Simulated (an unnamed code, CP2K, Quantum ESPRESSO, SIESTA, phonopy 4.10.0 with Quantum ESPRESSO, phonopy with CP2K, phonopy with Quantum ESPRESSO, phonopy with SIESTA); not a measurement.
# TaO2 (P-3m1): modes at Γ in several programs

Aim: the zone-centre modes of TaO2 (P-3m1) from the forces on displaced atoms, in more than one program.

Program: Quantum ESPRESSO 7.5. Level of theory: DFT LDA, scalar-relativistic, plane waves, JTH PAW pseudopotentials (first level). Results are calculated unless marked as measured.

## Step 1: The starting structure

The cell holds 3 atoms: 1 Ta and 2 O. Cell: a = 2.960 Å, b = 2.960 Å, c = 20.000 Å, α = 90.0°, β = 90.0°, γ = 120.0°. Vacuum lies along c.

## Step 2: A first look

A cheap run with smearing and empty bands tells whether the crystal has a gap, which sets the smearing width and the k meshes later on.

This step: DFT LDA, scalar-relativistic, plane waves, PAW (unnamed code).

Input file input.yaml:

```yaml
crystal:
  lattice:
    - [2.96, 0.0, 0.0]
    - [-1.48, 2.56344, 0.0]
    - [0.0, 0.0, 20.0]
  atoms:
    - { symbol: Ta, position: [0.0, 0.0, 0.5] }
    - { symbol: O, position: [0.333333, 0.666667, 0.55635] }
    - { symbol: O, position: [0.666667, 0.333333, 0.44365] }
kpoints:
  mp_grid: { grid: [9, 9, 1] }
hamiltonian:
  xc: lda
scf:
  occupations: { method: gaussian, width: 0.1 }
output:
  forces: true
  stress: true
  eigenvalues: true
```

Launch:

```sh
> dft run input.yaml --threads 2 --pin off --max-ram 5120MiB --backend cpu --events-out ev --progress --plain --runs-dir out
```

Numbers of over 12 decimals in the logs are rounded to 6 here.

The program printed:

```text
Warning: the atoms were moved onto the symmetric positions of the space group found under crystal.symmetry.tolerance 1.0e-5 (fractional; no operation is sought that the atoms, as they stand in a round, miss by more than twice it, and no atom is moved by as much as it), and the run uses the moved positions. Before a round's move an operation carried an atom to 2.96e-6 Å from where it should land, the largest such dist [...]
Engine: dft, aarch64-unknown-linux-gnu
Pseudopotentials: kind: paw
Pseudopotential: Ta, paw, valence charge 13, recommended cutoff 420 eV (normal), Ta.paw
Pseudopotential: O, paw, valence charge 6, recommended cutoff 420 eV (normal), O.paw
Functional definition: SPW92
  exchange = slater_x
  correlation = pw_c
Crystal: 3 atoms, lattice volume = 151.756 Å³
Basis set: ecut = 420 eV, 2911 PW (Γ)
Bands: 17, of which v1, the nominal top of the filled ones, is band 13 counted from 1 (12 counted from 0)
[...]
E_core_change = 0.452746  (= ΣΔE_core)
  E_smearing   = -0.008699  (= −TS)
  E_closure    = -0.000000  (closes the sum)
  Σ components = -10795.116273   (vs F -10795.116273, Δ=0.00e0)
--- Forces (eV/Å), atoms counted from 1 ---
  atom   1  Ta    -0.00000000     0.00000000     0.00000000
  atom   2  O      0.00000000     0.00000000    -0.05212130
  atom   3  O      0.00000000    -0.00000000     0.05212130
  max |Σ_I F_I| component: 1.85e-17 eV/Å
--- Stress (GPa, compression-positive) ---
        0.915176      -0.000000      -0.000000
        0.000000       0.915176       0.000000
       -0.000000       0.000000      -0.128153
  P = ⅓ Tr σ = 0.5674 GPa (5.674 kbar)
--- Band table (eV; the first three rows and the last of 12) ---
  k-point 0: bands = [... 9 lower, -5.9011, -5.2200, -5.2200, -0.9814, -0.9814, 0.5107, 1.9180, 3.8763]
  k-point 1: bands = [... 9 lower, -5.9473, -5.5859, -5.4668, -1.0940, -0.6069, 0.5326, 2.4722, 3.4667]
  k-point 2: bands = [... 9 lower, -7.2548, -5.8568, -5.2597, -1.4209, 0.2281, 0.7085, 2.9992, 4.0779]
  k-point 11: bands = [... 9 lower, -6.7197, -6.7197, -6.0080, -0.0036, 0.3876, 0.3876, 5.1465, 5.1465]
[key lines of the parts left out:]
SCF converged after 7 iterations
Free energy (F): -10795.116273 eV
Fermi energy:    -1.228234 eV
```

It took 1.2 s on 2 threads of Arm Neoverse V1, shared host; peak memory 0.34 GiB.

Numbers from this step:

| Property | Result |
| --- | --- |
| gap on the k-mesh | 0 eV |
| area per atom | 2.529 Å² |

No gap opens on this mesh, so smearing is kept.

## Step 3: Relaxing the cell, Quantum ESPRESSO LDA

A level has its own equilibrium cell, which is sought here; levels that aren't relaxed below take the first one's cell. Plane waves with JTH PAW potentials: the basis doesn't move with the atoms and converges with the cutoff.

This step: DFT LDA, scalar-relativistic, plane waves, JTH PAW pseudopotentials (Quantum ESPRESSO 7.5).

Input file relax.py:

```python
import os
import numpy as np
from ase.io import read, write
from ase.calculators.espresso import Espresso, EspressoProfile
from ase.constraints import FixSymmetry
from ase.optimize import BFGS
from ase.filters import FrechetCellFilter

def calculator(label):
    return Espresso(profile=EspressoProfile(command='mpirun -n 2 pw.x -nk 2', pseudo_dir=os.path.abspath('pseudo')), directory=label,
                    pseudopotentials={'Ta': 'Ta.upf', 'O': 'O.upf'}, kpts=(15, 15, 1),
                    input_data=dict(ecutwfc=50.0, ecutrho=250.0, occupations='smearing', smearing='fd', degauss=0.00735, conv_thr=1e-10,
                                    mixing_beta=0.7, electron_maxstep=200, tprnfor=True, tstress=True))

atoms = read('POSCAR')
atoms.set_constraint(FixSymmetry(atoms, symprec=1e-3))
atoms.calc = calculator('relax')
opt = BFGS(FrechetCellFilter(atoms, mask=[1, 1, 0, 0, 0, 1]), trajectory='relax.traj')
if not opt.run(fmax=0.002, steps=80):
    raise RuntimeError('relaxation not converged')
print('cell', atoms.cell.cellpar().round(4), 'volume per atom', round(atoms.get_volume() / len(atoms), 4))
```

Input file POSCAR:

```
Ta O 
 1.0000000000000000
     2.9600000000000000    0.0000000000000000    0.0000000000000000
    -1.4800000000000000    2.5634399999999999    0.0000000000000000
     0.0000000000000000    0.0000000000000000   20.0000000000000000
 Ta  O  
   1   2
Direct
  0.0000000000000000  0.0000000000000000  0.5000000000000000
  0.3333330000000000  0.6666670000000000  0.5563500000000000
  0.6666670000000000  0.3333330000000000  0.4436500000000000
```

Launch:

```sh
> python relax.py
```

The program printed:

```text
[clock times left out]
Step          Energy          fmax
BFGS:    0   -10754.816288        0.243326
BFGS:    1   -10754.819133        0.213166
BFGS:    2   -10754.831143        0.032266
BFGS:    3   -10754.831314        0.014077
BFGS:    4   -10754.831325        0.005220
BFGS:    5   -10754.831314        0.000949
cell [  2.9918   2.9918  20.      90.      90.     120.    ] volume per atom 51.6772
```

Step by step:

```csv
step,energy less that of the first step (eV),largest force (eV/Å),volume (Å³)
1,0.0000,0.1857,151.76
2,-0.0028,0.1685,152.11
3,-0.0149,0.0323,154.89
4,-0.0150,0.0141,155.04
5,-0.0150,0.0048,155.05
6,-0.0150,0.0002,155.03
```

```csv
cell as run,before,after,change
a (Å),2.960,2.992,+1.1 %
b (Å),2.960,2.992,+1.1 %
```

The atoms that moved most (Å, along periodic axes as changes of fractional coordinates times the final cell, across vacuum about the mean position):

| atom | dx | dy | dz | length |
| --- | --- | --- | --- | --- |
| O2 | 0.000 | 0.000 | -0.026 | 0.026 |
| O3 | 0.000 | 0.000 | 0.026 | 0.026 |

Final coordinates:

```cif
data_structure
_symmetry_space_group_name_H-M 'P 1'
_symmetry_Int_Tables_number 1
_cell_length_a 2.9918
_cell_length_b 2.9918
_cell_length_c 20.0000
_cell_angle_alpha 90.000
_cell_angle_beta 90.000
_cell_angle_gamma 120.000
_cell_volume 155.03
loop_
_atom_site_label
_atom_site_type_symbol
_atom_site_fract_x
_atom_site_fract_y
_atom_site_fract_z
_atom_site_occupancy
Ta1 Ta 0.00000 0.00000 0.50000 1
O2 O 0.33333 0.66667 0.55503 1
O3 O 0.66667 0.33333 0.44497 1
```

Worked out from the results:

```yaml
area_per_atom: 2.584 Å²
```

The free energy falls by 5.0 meV an atom, and the optimiser's largest gradient, the cell's included, ends at 9.5e-4 eV/Å.

## Step 4: Displaced cells, Quantum ESPRESSO LDA (own cell)

At the zone centre all cells move alike, so single atoms of the unit cell are moved, by 0.03 Å along the few directions that symmetry leaves unlike. In this tall cell the chosen directions point almost along c, so the in-plane shifts are only some thousandths of an Å and the in-plane and shear modes carry more noise.

Input file forces.py:

```python
import os
import numpy as np
from ase.io import read, write
from ase.calculators.espresso import Espresso, EspressoProfile
from glob import glob

def calculator(label):
    return Espresso(profile=EspressoProfile(command='mpirun -n 2 pw.x -nk 2', pseudo_dir=os.path.abspath('pseudo')), directory=label,
                    pseudopotentials={'Ta': 'Ta.upf', 'O': 'O.upf'}, kpts=(15, 15, 1),
                    input_data=dict(ecutwfc=50.0, ecutrho=250.0, occupations='smearing', smearing='fd', degauss=0.00735, conv_thr=1e-10,
                                    mixing_beta=0.7, electron_maxstep=200, tprnfor=True, tstress=False))

forces = []
for name in sorted(glob('POSCAR-*')):
    atoms = read(name, format='vasp')
    atoms.calc = calculator(name.replace('POSCAR', 'disp'))
    forces.append(atoms.get_forces())
    print(name, 'energy', round(atoms.get_potential_energy(), 6), 'eV  largest force', round(float(abs(forces[-1]).max()), 5), 'eV/A', flush=True)
np.save('forces.npy', np.array(forces))
```

Input file POSCAR:

```
Ta O 
 1.0000000000000000
     2.9917818838443102    0.0000000000000000    0.0000000000000000
    -1.4958909169221553    2.5909591284249935    0.0000000000000000
     0.0000000000000000    0.0000000000000000   20.0000000000000000
 Ta  O  
   1   2
Direct
  0.0000000000000000  0.0000000000000000  0.5000000000000000
  0.3333333333333333  0.6666666666666666  0.5550267000000000
  0.6666666666666665  0.3333333333333333  0.4449733000000000
```

Input file displace.py:

```python
import phonopy
from phonopy.interface.calculator import read_crystal_structure, write_supercells_with_displacements

cell, info = read_crystal_structure('POSCAR', interface_mode='vasp')
ph = phonopy.Phonopy(cell, supercell_matrix=[1, 1, 1], primitive_matrix='P')
ph.generate_displacements(distance=0.03)
write_supercells_with_displacements('vasp', ph.supercell, ph.supercells_with_displacements)
ph.save('phonopy_disp.yaml')
print(len(ph.supercells_with_displacements), 'displaced supercells of', len(ph.supercell), 'atoms')
```

Launch:

```sh
> python displace.py
> python forces.py
```

The program printed:

```text
POSCAR-001 energy -10754.814719 eV  largest force 1.11023 eV/A
POSCAR-002 energy -10754.822618 eV  largest force 0.57881 eV/A
POSCAR-003 energy -10754.822479 eV  largest force 0.5928 eV/A
```

The largest force components lie between 0.58 and 1.1 eV/Å.

## Step 5: Force constants by phonopy, Quantum ESPRESSO LDA (own cell)

Forces over shifts give the constants, symmetry fills in the rest, and the drift of the forces is removed so that the acoustic modes vanish at Γ.

Input file phonons.py:

```python
import numpy as np
import phonopy

ph = phonopy.load('phonopy_disp.yaml', produce_fc=False, is_nac=False)
f = np.load('forces.npy')
ph.forces = f - f.mean(axis=1, keepdims=True)
ph.produce_force_constants()
ph.symmetrize_force_constants()
ph.run_qpoints([[0, 0, 0]])
print('THz', np.round(ph.qpoints.frequencies[0], 3))
ph.set_irreps([0, 0, 0], degeneracy_tolerance=0.05)
ph.show_irreps()
```

Launch:

```sh
> python phonons.py
```

The program printed:

```text
THz [ 0.     0.     0.    10.139 10.139 11.27  11.27  17.812 18.341]

-------------------------------
  Irreducible representations
-------------------------------
q-point: [0. 0. 0.]
Point group: -3m
Point group at q-point: -3m

Original rotation matrices:

     1         2         3         4         5         6
 --------  --------  --------  --------  --------  --------
  1  0  0  -1  0  0   0 -1  0   0  1  0  -1  1  0   1 -1  0
  0  1  0   0 -1  0   1 -1  0  -1  1  0  -1  0  0   1  0  0
  0  0  1   0  0 -1   0  0  1   0  0 -1   0  0  1   0  0 -1

     7         8         9        10        11        12
 --------  --------  --------  --------  --------  --------
  0  1  0   0 -1  0   1 -1  0  -1  1  0  -1  0  0   1  0  0
  1  0  0  -1  0  0   0 -1  0   0  1  0  -1  1  0   1 -1  0
  0  0 -1   0  0  1   0  0 -1   0  0  1   0  0 -1   0  0  1

Transformation matrix:

 1.000 -0.000  0.000
 0.000  1.000  0.000
 0.000  0.000  1.000

Rotation matrices after transformation matrix:

     E         i        C3        S6        C3        S6
 --------  --------  --------  --------  --------  --------
  1  0  0  -1  0  0   0 -1  0   0  1  0  -1  1  0   1 -1  0
  0  1  0   0 -1  0   1 -1  0  -1  1  0  -1  0  0   1  0  0
  0  0  1   0  0 -1   0  0  1   0  0 -1   0  0  1   0  0 -1

    C2'       sgd       C2'       sgd       C2'       sgd
 --------  --------  --------  --------  --------  --------
  0  1  0   0 -1  0   1 -1  0  -1  1  0  -1  0  0   1  0  0
  1  0  0  -1  0  0   0 -1  0   0  1  0  -1  1  0   1 -1  0
  0  0 -1   0  0  1   0  0 -1   0  0  1   0  0 -1   0  0  1

Character table:

  1 (   0.000): Not found. Try adjusting tolerance value in IRREPS.
    ( 3,   0.0) ( 3, 180.0) ( 0,   0.0) ( 0,   0.0) ( 0,   0.0) ( 0,   0.0)
    ( 1, 180.0) ( 1,   0.0) ( 1, 180.0) ( 1,   0.0) ( 1, 180.0) ( 1,   0.0)

  4 (  10.139): Eu
    ( 2,   0.0) ( 2, 180.0) ( 1, 180.0) ( 1,   0.0) ( 1, 180.0) ( 1,   0.0)
    ( 0,   0.0) ( 0,   0.0) ( 0,   0.0) ( 0,   0.0) ( 0,   0.0) ( 0,   0.0)

  6 (  11.270): Eg
    ( 2,   0.0) ( 2,   0.0) ( 1, 180.0) ( 1, 180.0) ( 1, 180.0) ( 1, 180.0)
    ( 0,   0.0) ( 0,   0.0) ( 0,   0.0) ( 0,   0.0) ( 0,   0.0) ( 0,   0.0)

  8 (  17.812): A1g
    ( 1,   0.0) ( 1,   0.0) ( 1,   0.0) ( 1,   0.0) ( 1,   0.0) ( 1,   0.0)
    ( 1,   0.0) ( 1,   0.0) ( 1,   0.0) ( 1,   0.0) ( 1,   0.0) ( 1,   0.0)

  9 (  18.341): A2u
    ( 1,   0.0) ( 1, 180.0) ( 1,   0.0) ( 1, 180.0) ( 1,   0.0) ( 1, 180.0)
    ( 1, 180.0) ( 1,   0.0) ( 1, 180.0) ( 1,   0.0) ( 1, 180.0) ( 1,   0.0)
```

Worked out from the results:

```
highest optical zone-centre mode (no LO-TO term) : 611.8 cm⁻¹
lowest optical zone-centre mode                  : 338.2 cm⁻¹
```

No LO-TO term; unit eigenvectors of the mass-weighted matrix. Modes at Γ, with each element's share of the kinetic energy:

```csv
mode,frequency (cm⁻¹),Ta %,O %
1,0.0,85,15
2,0.0,85,15
3,0.0,85,15
4,338.2,15,85
5,338.2,15,85
6,375.9,0,100
7,375.9,0,100
8,594.1,0,100
9,611.8,15,85
```

Displacements in mode 5 (338.2 cm⁻¹), the largest set to 1:
```
Ta1  0.00 -0.18  0.00
O2   0.01  1.00  0.00
O3   0.01  1.00  0.00
```

Displacements in mode 9 (611.8 cm⁻¹), the largest set to 1:
```
Ta1  0.00  0.00 -0.18
O2   0.00  0.00  1.00
O3   0.00  0.00  1.00
```

The lowest optical mode at Γ lies at 338 cm⁻¹.

## Step 6: The level's own cell, SIESTA LDA DZP

A level has its own equilibrium cell, which is sought here; levels that aren't relaxed below take the first one's cell. Strictly confined atomic orbitals (DZP) keep the basis small; forces then carry an error of the basis and a ripple from the real-space grid.

This step: DFT LDA, numerical atomic orbitals (DZP), PseudoDojo norm-conserving pseudopotentials converted to PSML (SIESTA 5.4.2).

Input file relax.py:

```python
import os
import numpy as np
from ase.io import read, write
from ase.units import Rydberg
from ase.calculators.siesta import Siesta
from ase.calculators.siesta.parameters import Species
from ase.constraints import FixSymmetry
from ase.optimize import BFGS
from ase.filters import FrechetCellFilter

def calculator(label):
    return Siesta(label='siesta', directory=label, command='mpirun -n 2 siesta < PREFIX.fdf > PREFIX.out', xc='PW92', basis_set='DZP',
                  energy_shift=0.02 * Rydberg, mesh_cutoff=500 * Rydberg, spin='non-polarized', pseudo_path=os.path.abspath('pseudo'), symlink_pseudos=True,
                  species=[Species(symbol=e, basis_set='DZP', pseudopotential=e + '.psml') for e in ['Ta', 'O']],
                  fdf_arguments={'kgrid.MonkhorstPack': ['15 0 0 0.0', '0 15 0 0.0', '0 0 1 0.0'], 'SCF.DM.Tolerance': 1e-6, 'MaxSCFIterations': 200, 'SCF.MustConverge': True,
                                 'ElectronicTemperature': '0.1 eV', 'SCF.Mixer.Weight': 0.2, 'SCF.Mixer.History': 8, 'Diag.ParallelOverK': True})

atoms = read('POSCAR')
atoms.set_constraint(FixSymmetry(atoms, symprec=1e-3))
atoms.calc = calculator('relax')
opt = BFGS(FrechetCellFilter(atoms, mask=[1, 1, 0, 0, 0, 1]), trajectory='relax.traj')
if not opt.run(fmax=0.002, steps=80):
    raise RuntimeError('relaxation not converged')
print('cell', atoms.cell.cellpar().round(4), 'volume per atom', round(atoms.get_volume() / len(atoms), 4))
```

POSCAR is that of step 4.

Launch:

```sh
> python relax.py
```

The program printed:

```text
[clock times left out]
Step          Energy          fmax
BFGS:    0    -2671.253687        0.275116
BFGS:    1    -2671.256809        0.150753
BFGS:    2    -2671.258119        0.006961
BFGS:    3    -2671.258122        0.000707
cell [  2.9838   2.9838  20.      90.      90.     120.    ] volume per atom 51.4009
```

Relaxation path:

```
step  energy less that of the first step (eV)  largest force (eV/Å)  volume (Å³)
   1                                   0.0000                0.2751       155.03
   2                                  -0.0031                0.1508       154.66
   3                                  -0.0044                0.0070       154.18
   4                                  -0.0044                0.0007       154.20
```

| cell as run | before | after | change |
| --- | --- | --- | --- |
| a (Å) | 2.992 | 2.984 | -0.3 % |
| b (Å) | 2.992 | 2.984 | -0.3 % |

The relaxed structure:

```xyz
3
Lattice="2.9838 0.0000 0.0000 -1.4919 2.5840 0.0000 0.0000 0.0000 20.0000" Properties=species:S:1:pos:R:3
Ta    0.0000    0.0000   10.0000
O     0.0000    1.7227   11.0920
O     1.4919    0.8613    8.9080
```

Numbers from this step:

- area per atom: 2.57 Å²

The free energy falls by 1.5 meV an atom, and the optimiser's largest gradient, the cell's included, ends at 7.1e-4 eV/Å.

## Step 7: Forces on displaced atoms, SIESTA LDA DZP (own cell)

In this tall cell the chosen directions point almost along c, so the in-plane shifts are only some thousandths of an Å and the in-plane and shear modes carry more noise.

Input file forces.py:

```python
import os
import numpy as np
from ase.io import read, write
from ase.units import Rydberg
from ase.calculators.siesta import Siesta
from ase.calculators.siesta.parameters import Species
from glob import glob

def calculator(label):
    return Siesta(label='siesta', directory=label, command='mpirun -n 2 siesta < PREFIX.fdf > PREFIX.out', xc='PW92', basis_set='DZP',
                  energy_shift=0.02 * Rydberg, mesh_cutoff=500 * Rydberg, spin='non-polarized', pseudo_path=os.path.abspath('pseudo'), symlink_pseudos=True,
                  species=[Species(symbol=e, basis_set='DZP', pseudopotential=e + '.psml') for e in ['Ta', 'O']],
                  fdf_arguments={'kgrid.MonkhorstPack': ['15 0 0 0.0', '0 15 0 0.0', '0 0 1 0.0'], 'SCF.DM.Tolerance': 1e-6, 'MaxSCFIterations': 200, 'SCF.MustConverge': True,
                                 'ElectronicTemperature': '0.1 eV', 'SCF.Mixer.Weight': 0.2, 'SCF.Mixer.History': 8, 'Diag.ParallelOverK': True})

forces = []
for name in sorted(glob('POSCAR-*')):
    atoms = read(name, format='vasp')
    atoms.calc = calculator(name.replace('POSCAR', 'disp'))
    forces.append(atoms.get_forces())
    print(name, 'energy', round(atoms.get_potential_energy(), 6), 'eV  largest force', round(float(abs(forces[-1]).max()), 5), 'eV/A', flush=True)
np.save('forces.npy', np.array(forces))
```

Input file POSCAR:

```
Ta O 
 1.0000000000000000
     2.9837720782320227    0.0000000000000000    0.0000000000000000
    -1.4918860141160122    2.5840224332853783    0.0000000000000000
     0.0000000000000000    0.0000000000000000   20.0000000000000000
 Ta  O  
   1   2
Direct
  0.0000000000000000  0.0000000000000000  0.5000000000000000
  0.3333333333333333  0.6666666666666666  0.5545987000000000
  0.6666666666666666  0.3333333333333333  0.4454013000000000
```

displace.py is that of step 4.

Launch:

```sh
> python displace.py
> python forces.py
```

The program printed:

```text
POSCAR-001 energy -2671.175962 eV  largest force 1.22748 eV/A
POSCAR-002 energy -2671.18834 eV  largest force 0.60636 eV/A
POSCAR-003 energy -2671.182456 eV  largest force 0.65378 eV/A
```

The largest force components lie between 0.61 and 1.2 eV/Å.

(Part 1 of 3 ends here.)

[Host names and launcher messages were left out of these logs when they were recorded.]

[Logs are printed without paths, hosts, clocks, repeated set-up lines and the standing remarks that a program may print on its own settings, such as how far it seeks lower states.]

[Hosts, paths, dates, database ids (printed as entryN), source tags and the programs' standing remarks are cut or masked in the printed files.]
